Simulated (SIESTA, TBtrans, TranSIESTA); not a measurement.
# Green-function transport: carbon nanotube (4, 4); one vacancy, unrelaxed, part 2 of 3

Wanted: T(E) and the current-voltage curve of carbon nanotube (4, 4); one vacancy, unrelaxed. The current runs along the third cell vector; the first and last atoms are layers of the leads.

SIESTA 5.4.2, TranSIESTA 5.4.2 and TBtrans 5.4.2; PBEsol, numerical atomic orbitals (SZ), PseudoDojo norm-conserving files converted to PSML; Green functions with half-infinite leads (the session's first sound run).

So far. Step 2 (One principal layer of the lead): SIESTA lists orbital radii in bohr. The longest on the lead's atoms, 5.41 bohr, is 2.86 Å, so two such orbitals overlap up to 5.73 Å; the nearest atoms of layers two apart are 8.64 Å apart. The projectors of the pseudopotentials let the Hamiltonian reach a little farther than the overlap. Step 3 (The junction at zero bias, case first run): The open region is not held to a fixed charge; it ends 0.0047 electron under neutrality, which is small.

## Step 4: T(E) at 0 V, case first run

This step: PBEsol, numerical atomic orbitals (SZ), PseudoDojo norm-conserving files converted to PSML; open system by non-equilibrium Green functions (TBtrans 5.4.2).

T(E) comes from the Green function of the saved Hamiltonian with both leads attached, energy by energy.

TBT.fdf

```
TS.Voltage 0 eV
%block TBT.k
  1 0 0 0.0
  0 1 0 0.0
  0 0 1 0.0
%endblock TBT.k
%block TBT.Contour.line
  from -2.0125 eV to 2.0125 eV
  delta 0.025 eV
  method mid-rule
%endblock TBT.Contour.line
TBT.T.Bulk true
TBT.DOS.Gf true
TBT.T.Eig 3
TBT.Elecs.Eta 0.0001 eV
TBT.DOS.A true
TBT.Current.Orb true
%include DEV.fdf
```

Run with:

```console
OMP_NUM_THREADS=1 mpirun -n 4 tbtrans TBT.fdf > main.tbt0.out
```

The program printed:

```text
[set-up: chosen lines alone; mixer, timer, moment and ruler lines and repeats of a warning are left out throughout]
                           *  WELCOME TO TBtrans  *
reinit: Reading from file TBT.fdf
reinit: System Label: DEV
tbt: Number of transport k-points = 1
tbt: Electronic temperature (reference)             =  300.0000 K
tbt: No applied bias
tbt:           >> Electrodes <<
tbt: >> Left
tbt:   Chemical shift                               =    0.000000 eV
tbt:   Electronic temperature                       =  300.000000 K
tbt:   Electrode self-energy imaginary Eta          =  0.1000E-03 eV
tbt: >> Right
tbt:   Chemical shift                               =    0.000000 eV
tbt:   Electronic temperature                       =  300.000000 K
tbt:   Electrode self-energy imaginary Eta          =  0.1000E-03 eV
ts:              >> TBtrans contour <<
 Left principal cell is perfect!
 Right principal cell is perfect!
Region (63): [A]-device
  [ 49 -- 111 ]
  [ 1 -- 48 ]
  [ 49 -- 80 ]
  [ 112 -- 159 ]
  [ 81 -- 111 ]
Region (3): [TRI] device region
tbt: [memory] sum of electrode and sparse: 5.976 MB
tbt: Estimated file size of DEV.TBT_UP.nc: 23.279 MB
[...]
Currents (ensure entire Fermi function window):
Left -> Right, V [V] / I [A]:  0.00000     V /  0.00000     A
Left -> Right, V [V] / P [W]:  0.00000     V /  0.00000     W
[...]
tbt: Estimated file size of DEV.TBT_DN.nc: 23.279 MB
[...]
Currents (ensure entire Fermi function window):
Left -> Right, V [V] / I [A]:  0.00000     V /  0.00000     A
Left -> Right, V [V] / P [W]:  0.00000     V /  0.00000     W
```

Run time: 34 s. Hardware: 4 MPI ranks of Intel Xeon Platinum 8375C at 2.90GHz (Ice Lake), shared host; peak memory 0.26 GiB.

Numbers from this step:

- transmission of spin up: 1.275
- transmission of spin down: 1.285
- open channels, spin up: 1.999
- open channels, spin down: 1.999
- conductance: 1.221 G₀
- thermopower: 8.369 μV/K

Each spin. Table of transmission by energy, zero at the Fermi level:

| energy (eV) | up | down |
| --- | --- | --- |
| -2.000 | 3.93 | 3.93 |
| -1.800 | 2.74 | 2.73 |
| -1.600 | 1.66 | 1.65 |
| -1.575 | 1.66 | 1.66 |
| -1.400 | 1.59 | 1.59 |
| -1.200 | 1.45 | 1.45 |
| -1.000 | 1.30 | 1.30 |
| -0.800 | 1.14 | 1.14 |
| -0.600 | 1.01 | 1.01 |
| -0.400 | 0.992 | 0.992 |
| -0.200 | 1.12 | 1.12 |
| 0.000 | 1.28 | 1.28 |
| 0.200 | 1.19 | 1.19 |
| 0.400 | 1.54 | 1.54 |
| 0.600 | 1.71 | 1.71 |
| 0.800 | 1.81 | 1.81 |
| 1.000 | 1.88 | 1.88 |
| 1.200 | 1.93 | 1.93 |
| 1.400 | 4.84 | 4.84 |
| 1.600 | 6.40 | 6.40 |
| 1.650 | 6.43 | 6.43 |
| 1.800 | 5.99 | 5.99 |
| 2.000 | 5.79 | 5.79 |

Mulliken DOS an atom, spin up over height of the atomic layer and energy from the Fermi level.

Values in states/eV, 22 rows by 8 columns, each cell a mean:
```
0.107 0.092 0.097 0.116 0.127 0.116 0.098 0.105
0.190 0.135 0.126 0.136 0.137 0.136 0.124 0.174
0.199 0.142 0.123 0.127 0.117 0.128 0.125 0.174
0.144 0.107 0.097 0.102 0.101 0.103 0.100 0.126
0.039 0.030 0.026 0.024 0.032 0.024 0.025 0.041
0.032 0.028 0.024 0.024 0.031 0.024 0.024 0.036
0.028 0.026 0.023 0.025 0.031 0.025 0.023 0.032
0.025 0.024 0.024 0.028 0.033 0.028 0.024 0.028
0.025 0.021 0.025 0.036 0.039 0.036 0.025 0.024
0.025 0.019 0.030 0.069 0.077 0.069 0.030 0.021
0.021 0.035 0.058 0.271 0.319 0.271 0.059 0.040
0.019 0.021 0.038 0.084 0.086 0.083 0.039 0.021
0.020 0.016 0.035 0.044 0.045 0.044 0.036 0.017
0.021 0.019 0.035 0.037 0.038 0.037 0.035 0.020
0.023 0.024 0.033 0.033 0.036 0.032 0.034 0.025
0.026 0.030 0.031 0.029 0.036 0.029 0.031 0.030
0.030 0.033 0.028 0.027 0.039 0.027 0.029 0.032
0.033 0.034 0.027 0.027 0.044 0.027 0.027 0.032
0.034 0.036 0.030 0.031 0.055 0.031 0.030 0.034
0.039 0.050 0.045 0.044 0.080 0.044 0.045 0.046
0.115 0.100 0.098 0.105 0.115 0.106 0.100 0.098
0.092 0.072 0.079 0.097 0.085 0.097 0.083 0.076
```
Columns: height of the atomic layer (Å) from 7.99 to 16.6; rows upwards: energy from the Fermi level (eV) from -2 to 2.

Mulliken DOS an atom, spin down over height of the atomic layer and energy from the Fermi level.

Values in states/eV, 22 rows by 8 columns, each cell a mean:
```
0.107 0.092 0.097 0.116 0.127 0.116 0.098 0.105
0.190 0.135 0.126 0.136 0.137 0.136 0.124 0.174
0.199 0.142 0.123 0.127 0.117 0.128 0.125 0.173
0.144 0.107 0.097 0.102 0.101 0.103 0.100 0.126
0.039 0.030 0.026 0.024 0.032 0.024 0.025 0.041
0.032 0.028 0.024 0.024 0.031 0.024 0.024 0.036
0.028 0.026 0.023 0.025 0.031 0.025 0.023 0.032
0.025 0.024 0.024 0.028 0.033 0.028 0.024 0.028
0.025 0.021 0.025 0.036 0.039 0.036 0.025 0.024
0.025 0.019 0.030 0.069 0.077 0.069 0.030 0.022
0.021 0.035 0.058 0.272 0.318 0.270 0.059 0.040
0.019 0.021 0.038 0.083 0.087 0.084 0.039 0.021
0.020 0.016 0.035 0.044 0.045 0.044 0.036 0.017
0.021 0.019 0.034 0.037 0.038 0.037 0.035 0.020
0.023 0.024 0.033 0.032 0.036 0.033 0.034 0.025
0.026 0.030 0.031 0.029 0.036 0.029 0.031 0.029
0.030 0.033 0.028 0.027 0.039 0.027 0.029 0.032
0.033 0.034 0.027 0.027 0.044 0.027 0.028 0.032
0.034 0.036 0.030 0.031 0.055 0.031 0.030 0.034
0.039 0.050 0.045 0.044 0.080 0.044 0.045 0.046
0.115 0.100 0.098 0.105 0.115 0.106 0.100 0.098
0.092 0.072 0.079 0.097 0.085 0.097 0.083 0.076
```
Columns: height of the atomic layer (Å) from 7.99 to 16.6; rows upwards: energy from the Fermi level (eV) from -2 to 2.

Each spin. The open channels of the lead, up = down by energy, zero at the Fermi level:

| energy (eV) | open channels of the lead, up = down |
| --- | --- |
| -2.000 | 5.00 |
| -1.900 | 5.00 |
| -1.800 | 4.98 |
| -1.700 | 2.00 |
| -1.600 | 2.00 |
| -1.500 | 2.00 |
| -1.400 | 2.00 |
| -1.300 | 2.00 |
| -1.200 | 2.00 |
| -1.100 | 2.00 |
| -1.000 | 2.00 |
| -0.900 | 2.00 |
| -0.800 | 2.00 |
| -0.700 | 2.00 |
| -0.600 | 2.00 |
| -0.500 | 2.00 |
| -0.400 | 2.00 |
| -0.300 | 2.00 |
| -0.200 | 2.00 |
| -0.100 | 2.00 |
| 0.000 | 2.00 |
| 0.100 | 2.00 |
| 0.200 | 2.00 |
| 0.300 | 2.00 |
| 0.400 | 2.00 |
| 0.500 | 2.00 |
| 0.600 | 2.00 |
| 0.700 | 2.00 |
| 0.800 | 2.00 |
| 0.900 | 2.00 |
| 1.000 | 2.00 |
| 1.100 | 2.00 |
| 1.200 | 2.00 |
| 1.300 | 2.00 |
| 1.400 | 7.99 |
| 1.500 | 7.99 |
| 1.600 | 8.00 |
| 1.700 | 7.99 |
| 1.800 | 7.00 |
| 1.900 | 7.00 |
| 2.000 | 7.00 |

Eigenchannel transmission against energy, zero at the Fermi level:

| energy (eV) | channel 1 up | channel 2 up | channel 3 up | channel 1 down | channel 2 down | channel 3 down |
| --- | --- | --- | --- | --- | --- | --- |
| -2.0000 | 1.000 | 0.999 | 0.960 | 1.000 | 0.999 | 0.959 |
| -1.7500 | 0.940 | 0.120 | 3.5e-6 | 0.940 | 0.119 | 3.5e-6 |
| -1.5000 | 0.924 | 0.721 | 3.2e-9 | 0.923 | 0.721 | 3.2e-9 |
| -1.2500 | 0.972 | 0.513 | 5.2e-10 | 0.971 | 0.513 | 5.2e-10 |
| -1.0000 | 0.982 | 0.316 | 3.5e-10 | 0.981 | 0.316 | 3.5e-10 |
| -0.7500 | 0.984 | 0.118 | 7.3e-10 | 0.984 | 0.118 | 7.2e-10 |
| -0.5000 | 0.983 | 0.00138 | 6.4e-8 | 0.983 | 0.00141 | 6.2e-8 |
| -0.2500 | 0.975 | 0.102 | 9.7e-10 | 0.974 | 0.103 | 9.7e-10 |
| 0.0000 | 0.949 | 0.326 | 7.0e-10 | 0.954 | 0.331 | 6.9e-10 |
| 0.2500 | 0.983 | 0.339 | 2.9e-10 | 0.982 | 0.336 | 2.9e-10 |
| 0.5000 | 0.999 | 0.638 | 2.2e-10 | 0.999 | 0.637 | 2.3e-10 |
| 0.7500 | 1.000 | 0.790 | 3.6e-10 | 1.000 | 0.790 | 3.6e-10 |
| 1.0000 | 1.000 | 0.881 | 1.1e-9 | 1.000 | 0.882 | 1.1e-9 |
| 1.2500 | 1.000 | 0.941 | 3.6e-8 | 1.000 | 0.941 | 3.6e-8 |
| 1.5000 | 1.000 | 1.000 | 0.998 | 1.000 | 1.000 | 0.998 |
| 1.7500 | 1.000 | 1.000 | 0.999 | 1.000 | 1.000 | 0.999 |
| 2.0000 | 1.000 | 1.000 | 0.995 | 1.000 | 1.000 | 0.995 |

The conductance is 1.22 G0. The largest eigenchannels at the Fermi level pass 0.95, 0.95, 0.33 and 0.33. By hand: With G0 = 2e²/h = 77.48 µS, G = 1.22 × 77.48 µS = 94.6 µS, a resistance of 10.6 kΩ. Mott's formula S = −(π²k²T/3e) d ln T/dE has the factor 7.33 µV/K × eV at 300 K; T(−0.05 eV) = 2.550 and T(+0.05 eV) = 2.236 give a slope of -1.32 per eV and S ≈ 9.64 µV/K, against 8.37 from the full integral. The shot noise follows from the channels: F = ΣT(1 − T)/ΣT = 0.533 / 2.56 = 0.21.

## Step 5: The open system under bias, case first run

This step: PBEsol, numerical atomic orbitals (SZ), PseudoDojo norm-conserving files converted to PSML; open system by non-equilibrium Green functions (TranSIESTA 5.4.2).

The lower lead's level is set to -0.15 eV and the upper one's to +0.15 eV. The run starts from the density of the voltage before, since a large jump in bias often fails to converge.

DEV.fdf

```
SystemLabel DEV
NumberOfAtoms 159
NumberOfSpecies 1
%block ChemicalSpeciesLabel
  1 6 C
%endblock ChemicalSpeciesLabel
LatticeConstant 1.0 Ang
%block LatticeVectors
  13.424000 0.000000 0.000000
  0.000000 13.424000 0.000000
  0.000000 0.000000 24.595121
%endblock LatticeVectors
AtomicCoordinatesFormat Ang
%block AtomicCoordinatesAndAtomicSpecies
  4.000000 6.712000 0.614878 1
  4.363339 5.356000 0.614878 1
  5.356000 9.060661 0.614878 1
  6.712000 9.424000 0.614878 1
  6.712000 4.000000 0.614878 1
  8.068000 4.363339 0.614878 1
  9.060661 8.068000 0.614878 1
  9.424000 6.712000 0.614878 1
  4.092409 7.413918 1.844634 1
  4.794326 8.629674 1.844634 1
  4.794326 4.794326 1.844634 1
  6.010083 4.092409 1.844634 1
  7.413918 9.331591 1.844634 1
  8.629674 8.629674 1.844634 1
  8.629674 4.794326 1.844634 1
  9.331591 6.010083 1.844634 1
  4.000000 6.712000 3.074390 1
  4.363339 5.356000 3.074390 1
  5.356000 9.060661 3.074390 1
  6.712000 9.424000 3.074390 1
  6.712000 4.000000 3.074390 1
  8.068000 4.363339 3.074390 1
  9.060661 8.068000 3.074390 1
  9.424000 6.712000 3.074390 1
  4.092409 7.413918 4.304146 1
  4.794326 8.629674 4.304146 1
  4.794326 4.794326 4.304146 1
  6.010083 4.092409 4.304146 1
  7.413918 9.331591 4.304146 1
  8.629674 8.629674 4.304146 1
[... 123 atom lines left out ...]
  4.794326 4.794326 23.980243 1
  6.010083 4.092409 23.980243 1
  7.413918 9.331591 23.980243 1
  8.629674 8.629674 23.980243 1
  8.629674 4.794326 23.980243 1
  9.331591 6.010083 23.980243 1
%endblock AtomicCoordinatesAndAtomicSpecies
%block DM.InitSpin
  67 0.50
  78 0.50
  85 0.50
  91 0.50
  95 0.50
%endblock DM.InitSpin
XC.Functional GGA
XC.Authors PBEsol
PAO.BasisSize SZ
PAO.EnergyShift 0.01 Ry
PAO.SplitNorm 0.15
Mesh.Cutoff 250 Ry
ElectronicTemperature 300 K
Spin polarized
MaxSCFIterations 120
SCF.MustConverge true
SCF.DM.Tolerance 0.002
SCF.H.Tolerance 0.03 eV
TS.SCF.DM.Tolerance 0.0001
TS.SCF.H.Tolerance 3.675e-04 Ry
SCF.Mixer.Method Pulay
SCF.Mixer.Weight 0.05
SCF.Mixer.History 4
WriteMullikenPop 1
%block kgrid.MonkhorstPack
  1 0 0 0.0
  0 1 0 0.0
  0 0 4 0.0
%endblock kgrid.MonkhorstPack
%block TS.Elecs
  Left
  Right
%endblock TS.Elecs
%block TS.Elec.Left
  HS ELEC.TSHS
  DM-init bulk
  chemical-potential Left
  semi-inf-direction -A3
  electrode-position 1
  bulk true
  Eta 0.0001 eV
  Out-of-core true
  tbt.Out-of-core false
%endblock TS.Elec.Left
%block TS.Elec.Right
  HS ELEC.TSHS
  DM-init bulk
  chemical-potential Right
  semi-inf-direction +A3
  electrode-position end -1
  bulk true
  Eta 0.0001 eV
  Out-of-core true
  tbt.Out-of-core false
%endblock TS.Elec.Right
%block TS.ChemPots
  Left
  Right
%endblock TS.ChemPots
%block TS.ChemPot.Left
  mu V/2
  contour.eq
    begin
      C-Left
      T-Left
    end
%endblock TS.ChemPot.Left
%block TS.Contour.C-Left
  part circle
  from -30.0 eV + V/2 to -10 kT + V/2
  points 25
  method g-legendre
%endblock TS.Contour.C-Left
%block TS.Contour.T-Left
  part tail
  from prev to inf
  points 10
  method g-fermi
%endblock TS.Contour.T-Left
%block TS.ChemPot.Right
  mu -V/2
  contour.eq
    begin
      C-Right
      T-Right
    end
%endblock TS.ChemPot.Right
%block TS.Contour.C-Right
  part circle
  from -30.0 eV - V/2 to -10 kT - V/2
  points 25
  method g-legendre
%endblock TS.Contour.C-Right
%block TS.Contour.T-Right
  part tail
  from prev to inf
  points 10
  method g-fermi
%endblock TS.Contour.T-Right
TS.Elecs.Neglect.Principal true
TS.Contours.Eq.Pole 2.5 eV
%block TS.Contours.nEq
  neq
%endblock TS.Contours.nEq
%block TS.Contour.nEq.neq
  part line
  from -|V|/2 - 5 kT to |V|/2 + 5 kT
  delta 0.02 eV
  method mid-rule
%endblock TS.Contour.nEq.neq
SaveElectrostaticPotential true
DM.UseSaveDM true
SolutionMethod transiesta
TS.Voltage -0.3 eV
TS.SCF.dQ.Converge false
TS.Contours.nEq.Eta 0.005 eV
```

Run with:

```console
OMP_NUM_THREADS=1 mpirun -n 4 siesta DEV.fdf > main.scf-0.3.out
```

The program printed:

```text
[set-up: chosen lines alone; mixer, timer, moment and ruler lines and repeats of a warning are left out throughout]
                           *  WELCOME TO SIESTA  *
reinit: Reading from file DEV.fdf
reinit: System Label: DEV
# WARNING: This information might be incomplete!
siesta: System type = chain
initatomlists: Number of atoms, orbitals, and projectors:    159   636  1272
redata: Spin configuration                          = collinear
redata: Mesh Cutoff                                 =   250.0000 Ry
redata: Max. number of SCF Iter                     =      120
Total number of electrons:   636.000000
siesta: k-grid: Number of k-points = 3
ts: Voltage                                         =   -0.3000 Volts
ts: Electronic temperature                          =  300.000000 K
ts: Solution method                                 =    BTD
ts:           >> Electrodes <<
ts: >> Left
ts:   Semi-infinite direction for electrode         = negative wrt. E3
ts:   Chemical shift                                =   -0.150000 eV
ts:   Electronic temperature                        =  300.000000 K
ts:   Bulk H, S in electrode region                 =    T
ts: >> Right
ts:   Semi-infinite direction for electrode         = positive wrt. E3
ts:   Chemical shift                                =    0.150000 eV
ts:   Electronic temperature                        =  300.000000 K
ts:   Bulk H, S in electrode region                 =    T
ts:            >> Residual contour <<
ts:    Number of poles                              =   16
ts:    Number of poles                              =   16
ts:          >> Equilibrium contour <<
ts:         >> non-Equilibrium contour <<
 Left principal cell is perfect!
 Right principal cell is perfect!
Attempting to read DM, EDM from TSDE file... Succeeded...
                     *  WELCOME TO TRANSIESTA  *
InitMesh: MESH = 128 x 128 x 240 = 3932160
InitMesh: Mesh cutoff (required, used) =   250.000   251.280 Ry
[...]
transiesta: Charge distribution, target =    636.00000
Total charge                  [Q]  :    317.99711    317.99819    635.99530
Device                        [D]  :    123.97296    123.97396
Left                          [E1] :    93.96210     93.96210
Left                 / device [C1] :     2.02817      2.02820
Right                         [E2] :    93.96210     93.96210
Right                / device [C2] :     2.03388      2.03395
Other                         [O]  :      2.03790      2.03790
Excess charge                [dQ]  : -4.69653E-03
ts-q:         D        E1        C1        E2        C2         dQ    Qup-Qdn
ts-q:   248.586   187.924     3.988   187.924     4.116  0.615E+00 -0.843E-02
[...]
iscf     Eharris(eV)        E_KS(eV)     FreeEng(eV)     dDmax    Ef(eV) dHmax(eV)
ts-scf:    1   -35162.852666   -35162.401671   -35162.401671  0.073939 -6.655023  5.225208
ts-q:   246.836   187.924     3.988   187.924     4.083 -0.117E+01 -0.135E-02
ts-scf:    2   -35123.953797   -35148.202792   -35148.202792  0.143581 -6.655023  7.428331
[... further lines left out ...]
ts-scf:  118   -35159.915048   -35159.915845   -35159.915845  0.001161 -6.655023  0.023296
ts-q:   247.953   187.924     4.030   187.924     4.087 -0.538E-02 -0.189E-01
ts-scf:  119   -35159.917479   -35159.916627   -35159.916627  0.002185 -6.655023  0.020721
ts-q:   247.953   187.924     4.030   187.924     4.087 -0.535E-02 -0.173E-01
ts-scf:  120   -35159.917290   -35159.916956   -35159.916956  0.000382 -6.655023  0.021094
SCF_NOT_CONV: SCF did not converge in maximum number of steps (required).
[...]
Stopping Program from Node:    2
```

The job ended after 7.4 min (4 MPI ranks; peak memory 1.5 GiB).

The run stopped without converging, so none of its numbers is a property of the system.

Under bias the cycle did not settle; smaller steps in voltage or gentler mixing are the usual cure. The sweep ends here.

## Step 6: The junction at zero bias: mesh = 450

Changed here: mesh cutoff 450 Ry. The real-space mesh must resolve the hardest pseudopotential. The electrode was run again at this level first.

DEV.fdf: that of step 5 with these lines changed.

```diff
@@ -64,6 +64,6 @@
 PAO.SplitNorm 0.15
-Mesh.Cutoff 250 Ry
+Mesh.Cutoff 450 Ry
 ElectronicTemperature 300 K
 Spin polarized
-MaxSCFIterations 120
+MaxSCFIterations 200
 SCF.MustConverge true
@@ -72,6 +72,6 @@
 TS.SCF.DM.Tolerance 0.0001
-TS.SCF.H.Tolerance 3.675e-04 Ry
+TS.SCF.H.Tolerance 2.205e-04 Ry
 SCF.Mixer.Method Pulay
 SCF.Mixer.Weight 0.05
-SCF.Mixer.History 4
+SCF.Mixer.History 10
 WriteMullikenPop 1
@@ -166,3 +166,3 @@
 SolutionMethod transiesta
-TS.Voltage -0.3 eV
+TS.Voltage 0 eV
 TS.SCF.dQ.Converge false
```

Run with:

```console
OMP_NUM_THREADS=1 mpirun -n 4 siesta DEV.fdf > main.v0.scf0.out
```

The program printed:

```text
[...]
initatomlists: Number of atoms, orbitals, and projectors:    159   636  1272
siesta: k-grid: Number of k-points = 3
ts: Voltage                                         =    0.0000 Volts
Attempting to read DM, EDM from TSDE file... Failed...
Attempting to read DM from file... Failed...
InitMesh: MESH = 180 x 180 x 320 = 10368000
[...]
iscf     Eharris(eV)        E_KS(eV)     FreeEng(eV)     dDmax    Ef(eV) dHmax(eV)
[...]
ts-scf:   72   -35160.052602   -35160.051571   -35160.051571  0.000158 -6.656079  0.004127
ts-q:   247.947   187.924     4.056   187.924     4.068 -0.492E-02  0.295E-02
ts-scf:   73   -35160.058221   -35160.054888   -35160.054888  0.000431 -6.656079  0.004867
ts-q:   247.946   187.924     4.056   187.924     4.068 -0.542E-02  0.121E-02
ts-scf:   74   -35160.048236   -35160.051569   -35160.051569  0.000307 -6.656079  0.003763
ts-q:   247.946   187.924     4.056   187.924     4.068 -0.542E-02  0.122E-02
ts-scf:   75   -3
[...]
dhscf: Vacuum level (max, mean) =    0.515644    0.406353 eV
Job completed
```

Wall time 16 min (4 MPI ranks); peak memory 2.9 GiB.

This step gave:

| Quantity | Value |
| --- | --- |
| excess charge of the open region | -0.0053 e |

Mulliken moment by element, in μB:

| element | atoms | mean | spread (r.m.s.) | least | largest |
| --- | --- | --- | --- | --- | --- |
| C | 159 | 0.0000 | 0.0005 | -0.0040 | 0.0030 |

The atoms farthest from the mean of their element:

| atom | x, y, z (Å) | Mulliken moment (μB) |
| --- | --- | --- |
| C92 | 7.41, 9.33, 14.14 | -0.0040 |
| C77 | 7.41, 9.33, 11.68 | 0.0030 |
| C61 | 7.41, 9.33, 9.22 | 0.0010 |
| C85 | 8.07, 4.36, 12.91 | 0.0010 |
| C76 | 6.01, 4.09, 11.68 | 0.0010 |
| C91 | 6.01, 4.09, 14.14 | 0.0010 |
| C93 | 8.63, 4.79, 14.14 | -0.0010 |
| C75 | 4.79, 8.63, 11.68 | -0.0010 |

The open region is not held to a fixed charge; it ends 0.0053 electron under neutrality, which is small. The largest force on an atom between the electrode layers and over 3 Å from them is 3.8 eV/Å, so this geometry lies far from its minimum at this level.

(Part 2 of 3 ends here.)

[Logs are printed without paths, hosts, clocks, repeated set-up lines and the standing remarks that a program may print on its own settings, such as how far it seeks lower states.]

[Hosts, paths, dates, database ids (printed as entryN), source tags and the programs' standing remarks are cut or masked in the printed files.]

[The hand estimate by Mott's formula is printed only where it lies within 25 % of the full integral.]
